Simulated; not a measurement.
# From PBE to G0W0: HfS2 (1T monolayer), part 2 of 2

Aim: the quasiparticle gap of HfS2 (1T monolayer), starting from PBE.

PBE, then G0W0 on it, plane waves, PAW. Known limits of the many-body steps: finite bands, screening cutoff and k mesh; no spin-orbit coupling in G0W0; screening cutoff under 40 eV in some runs; crude mesh.

So far. Step 2 (Bands along the symmetry lines): Over mesh and path the gap is 1.316 eV, from k = Γ to k = (0.500, 0.000, 0.000). The least direct gap found is 2.068 eV, at k = Γ. The program's warnings for this run: xc potential rough in thin density. Step 3 (One-shot GW): Over all 7 irreducible mesh points the G0W0 gap is 2.573 eV, from k = Γ to k = (0.000, -0.500, 0.000). The PBE gap of this run on the mesh is 1.316 eV.

In doubt: masses and optical values from hybrid runs of this build are listed as unsure (in some of the runs), which bears on the screening that GW takes from such a start.

### 4. Spin-orbit coupling

This run has two-component orbitals with spin-orbit coupling.

This step: DFT, PBE with spin-orbit coupling, plane waves, PAW.

Contents of input.yaml:

```yaml
crystal:
  lattice:
    - [3.6556486985, 0.0, 0.0]
    - [-1.8278243492, 3.1658846402, 0.0]
    - [0.0, 0.0, 29.0]
  atoms:
    - { symbol: Hf, position: [0.0, 0.0, 0.5] }
    - { symbol: S, position: [0.3333333333, 0.6666666667, 0.549798938] }
    - { symbol: S, position: [0.6666666667, 0.3333333333, 0.450201062] }
  periodic: [true, true, false]
kpoints:
  mp_grid: { grid: [9, 9, 1] }
  band_path:
    path:
      - [0, 0, 0]
      - [0.5, 0, 0]
      - [0.3333333333333, 0.3333333333333, 0]
      - [0, 0, 0]
    npoints: 10
hamiltonian:
  xc: pbe
scf:
  occupations: { method: fixed }
  n_extra_bands: 10
magnetization:
  noncollinear: true
  spin_orbit: true
output:
  eigenvalues: true
```

Command:

```console
dft run input.yaml --threads 3 --pin off --max-ram 92160MiB --backend cuda --events-out ev --progress --plain --runs-dir out --devices 1 --max-vram 13GiB  # rebuilt from the run's record
```

Numbers of over 12 decimals in the logs are rounded to 6 here.

Output:

```text
[...]
GPUs: using 1 of 1 available (devices: 1).
[...]
non-collinear run that drives no moment, with spin-orbit: no starting moment large enough to seed its density (crystal.atoms[].spin), no starting occupations that ask for one, no magnetisation constraint and no magnetic field, so the semilocal B_xc is pinned to zero
[...]
GPU FFT provider: cuFFT
GPU libraries: cuBLAS 13.8.2, cuFFT 12.4.0, cuSOLVER 12.3.4
Crystal: 3 atoms, lattice volume = 335.627 Å³
Basis set: ecut = 420 eV, 6433 PW (Γ)
Bands: 48, of which v1, the nominal top of the filled ones, is band 38 counted from 1 (37 counted from 0)
Symmetry: 12 space group operations + 12 with time reversal
[...]
k-points: 12 of 81
Projection manifold: j_resolved (fully-relativistic pseudo-atomic orbitals)
[...]
GPU buffer pool allocated for 125000 grid points (all kernels)
[...]
SCF iter   1: F=—  HF=-17549.765687 eV  |F-HF|=—  |Δ(HF+E_count)|=         —  Δρ=2.41e-2  dr2=3.18e0  dr2_m=0.00e0 (ungated)  ethr=3.10e-3  |M|=0.00e0 ∫|m|=0.00e0 μB  |m|>n=0.0e0 m-floor=0.0e0 τ_xc=0.0e0  β_m=0.30  ⟨swp⟩=7.1  Hψ=1647  notcnv=0  defer=72
[...]
SCF iter   9: F=-17548.841287 eV  HF=-17548.841287 eV  |F-HF|=1.80e-9  |Δ(HF+E_count)|=   1.46e-7  Δρ=1.17e-6  dr2=5.31e-9  dr2_m=0.00e0 (ungated)  ethr=2.63e-10  |M|=0.00e0 ∫|m|=0.00e0 μB  |m|>n=0.0e0 m-floor=0.0e0 τ_xc=0.0e0  ⟨swp⟩=24.1  Hψ=2077  notcnv=0
SCF 1 converged in 9 iterations: F = -17548.841287 eV  dr2 = 5.31e-9
[...]
SCF converged after 9 iterations
Magnetization: |M| = 0.0000 μB,  M = (+0.0000, +0.0000, +0.0000) μB
Absolute magnetization: 0.0000 μB (∫|m|)
  site 0: m = (+0.0000, +0.0000, +0.0000) μB, |m| = 0.0000 μB  (R = 1.05 Å)
  site 1: m = (+0.0000, +0.0000, +0.0000) μB, |m| = 0.0000 μB  (R = 1.05 Å)
  site 2: m = (+0.0000, +0.0000, +0.0000) μB, |m| = 0.0000 μB  (R = 1.05 Å)
Free energy (F): -17548.841287 eV
[...]
Internal energy: -17548.841287 eV  (E = F + TS)
E sigma→0 (E₀):  -17548.841287 eV
Fermi energy:    -6.345161 eV
[...]
--- Band table (eV; the first three rows and the last of 12) ---
  k-point 0: bands = [... 34 lower, -6.4798, -6.4798, -6.3452, -6.3452, -4.3618, -4.3618, -4.3273, -4.3273, ... 6 higher]
  k-point 1: bands = [... 34 lower, -6.9743, -6.9743, -6.7121, -6.7121, -4.3385, -4.3385, -3.9447, -3.9447, ... 6 higher]
  k-point 2: bands = [... 34 lower, -7.2152, -7.2152, -6.8331, -6.8331, -4.6168, -4.6168, -3.2641, -3.2641, ... 6 higher]
  k-point 11: bands = [... 34 lower, -8.2048, -8.2048, -8.1137, -8.1137, -3.6412, -3.6412, -2.8931, -2.8931, ... 6 higher]
```

Run time: 9.9 s. Hardware: 1 × NVIDIA H100 80GB HBM3 (shared by 6 runs) with 3 threads of AMD EPYC 7R13 (Zen 3), shared host; peak memory 1.3 GiB; 15 s of CPU time.

This step gave:

```yaml
filled_bands: 38
gap: 1.258 eV
valence_top_at: Γ
conduction_bottom_at: M
least_direct_gap: 1.983 eV
cell_height: 29.00 Å
thickness_between_outer_atoms: 2.888 Å
ionisation_potential_top_face: 6.345 eV
electron_affinity_top_face: 5.087 eV
```

Over mesh and path the gap is 1.258 eV, from k = Γ to k = (0.500, 0.000, 0.000). The least direct gap found is 1.983 eV, at k = Γ. On the 9×9×1 mesh alone the same run gives 1.277 eV, so that mesh misses an edge of PBE+SOC: 1.277 − 1.258 = +0.019 eV. PBE+SOC against PBE: 1.258 − 1.316 = −0.058 eV. The runs also differ in mesh (6×6×1 and 9×9×1), so how much of this comes from spin-orbit coupling alone is not known.

### 5. The runs together

Each gap is the least one over the points named; times are wall times on shared hosts, not benchmarks. A G0W0 time includes the run's own self-consistent start. Rows marked * are further runs, not shown as steps, whose inputs differ from the G0W0 step on the same start in the columns given; solver thresholds can differ too. Symmetry makes (0.500, 0.000, 0.000) and (0.000, -0.500, 0.000) one point.

```
    level     mesh       files, cutoff  bands summed, screening                            points  gap (eV)  valence top       conduction bottom  least direct gap (eV)     time
      PBE    6×6×1  soft_2 PAW, 420 eV                        -                     mesh and path     1.316            Γ   (0.500, 0.000, 0.000)                  2.068    7.8 s
  PBE+SOC    9×9×1  soft_2 PAW, 420 eV                        -                     mesh and path     1.258            Γ   (0.500, 0.000, 0.000)                  1.983    9.9 s
G0W0@PBE*    6×6×1  soft_2 PAW, 420 eV               163, 33 eV     all 7 irreducible mesh points     2.431            Γ  (0.000, -0.500, 0.000)                  3.321     16 s
G0W0@PBE*    6×6×1  soft_2 PAW, 420 eV               427, 66 eV     all 7 irreducible mesh points     2.484            Γ  (0.000, -0.500, 0.000)                  3.342     42 s
 G0W0@PBE    6×6×1  soft_2 PAW, 420 eV              898, 110 eV     all 7 irreducible mesh points     2.573            Γ  (0.000, -0.500, 0.000)                  3.428     91 s
G0W0@PBE*    6×6×1  soft_2 PAW, 420 eV             1634, 165 eV     all 7 irreducible mesh points     2.623            Γ  (0.000, -0.500, 0.000)                  3.475  2.3 min
G0W0@PBE*  12×12×1  soft_2 PAW, 420 eV               427, 66 eV  15 of 19 irreducible mesh points     2.556            Γ  (0.000, -0.500, 0.000)                  3.409  2.9 min
G0W0@PBE*    3×3×1  soft_2 PAW, 420 eV               427, 66 eV     all 3 irreducible mesh points     2.285            Γ   (0.000, 0.333, 0.000)                  2.983     21 s
```

### 6. What came out

* PBE gap over mesh and path: 1.316 eV, from k = Γ to k = (0.500, 0.000, 0.000)
* G0W0@PBE gap over all 7 irreducible mesh points: 2.573 eV, from k = Γ to k = (0.000, -0.500, 0.000)
* PBE+SOC gap over mesh and path: 1.258 eV
* GW settings: 6×6×1 mesh, 879 empty bands, screening to 110 eV
* known limits: finite bands, screening cutoff and k mesh; no spin-orbit coupling in G0W0; screening cutoff under 40 eV in some runs; crude mesh

What this shows: Over all 7 irreducible mesh points the G0W0 gap is 2.573 eV, from k = Γ to k = (0.000, -0.500, 0.000). The PBE gap of this run on the mesh is 1.316 eV. The two states that bound the G0W0 gap lie that far apart at the start, so the correction of the gap is 2.573 − 1.316 = +1.257 eV. The valence state moves by −7.124 − (−6.410) = −0.714 eV and the conduction state by −4.551 − (−5.094) = +0.543 eV, on the run's own scale; with 163 bands the edge states move by −0.166 and +0.950 eV, so the split between the edges depends on the bands and cutoff. Both edges that PBE shows over mesh and path lie at k points where levels were corrected. Levels at other points were not corrected, so a lower G0W0 gap elsewhere in the zone is not ruled out. From 163 bands and 33 eV to 1634 bands and 165 eV the gap moves by 2.623 − 2.431 = +0.192 eV (rung by rung 2.431, 2.484, 2.573, 2.623 eV); bands and screening cutoff rise together, so their parts are not told apart. A line in one over the bands through the two highest rungs gives 2.623 + (2.623 − 2.573) × 898 / (1634 − 898) = 2.684 eV, and through the pair below 2.573 + (2.573 − 2.484) × 427 / (898 − 427) = 2.654 eV. From the gaps as printed the two differ by 0.030 eV, at the edge of the 0.030 eV asked, so no limit is taken and it is not known. With the 12×12×1 mesh in place of the 6×6×1 mesh and all else as in the G0W0@PBE row with 427 bands, the gap differs by 2.556 − 2.484 = +0.072 eV, and that of the start by 1.322 − 1.315 = +0.007 eV. With the 3×3×1 mesh in place of the 6×6×1 mesh and all else as in the G0W0@PBE row with 427 bands, the gap differs by 2.285 − 2.484 = −0.199 eV, and that of the start by 1.428 − 1.315 = +0.113 eV; an edge lies at another k point, so this need not be the shift of one pair of states. G0W0 on other starts in this series, not shown as steps and not all at these settings: 3.024 eV on HSE06 (6×6×1, soft_2 PAW, 427 bands, 66 eV). PBE+SOC against PBE: 1.258 − 1.316 = −0.058 eV. The runs also differ in mesh (6×6×1 and 9×9×1), so how much of this comes from spin-orbit coupling alone is not known. What spin-orbit coupling does to the G0W0 levels was not computed, so no sum with the G0W0 gap is formed. The G0W0 runs are scalar-relativistic. G0W0 is shown with one set of atomic data (soft_2 PAW), so the error from the files is not known here. A screening cutoff under 40 eV is crude: G0W0@PBE with 163 bands at 33 eV. The 3×3×1 mesh is crude for this cell: the images of its supercell lie only 11 Å apart.

[Paths, hosts, dates, memory and timing lines, banners, echoed tables and standing remarks are left out of the program output.]

[Logs are printed without paths, hosts, clocks, repeated set-up lines and the standing remarks that a program may print on its own settings, such as how far it seeks lower states.]

[Runs of the session that timed out or met a known fault of the program may be left out.]

[Cells called generated may have been cut or substituted from an entry of the Crystallography Open Database or the Materials Project.]

[Hosts, paths, dates, database ids (printed as entryN), source tags and the programs' standing remarks are cut or masked in the printed files.]
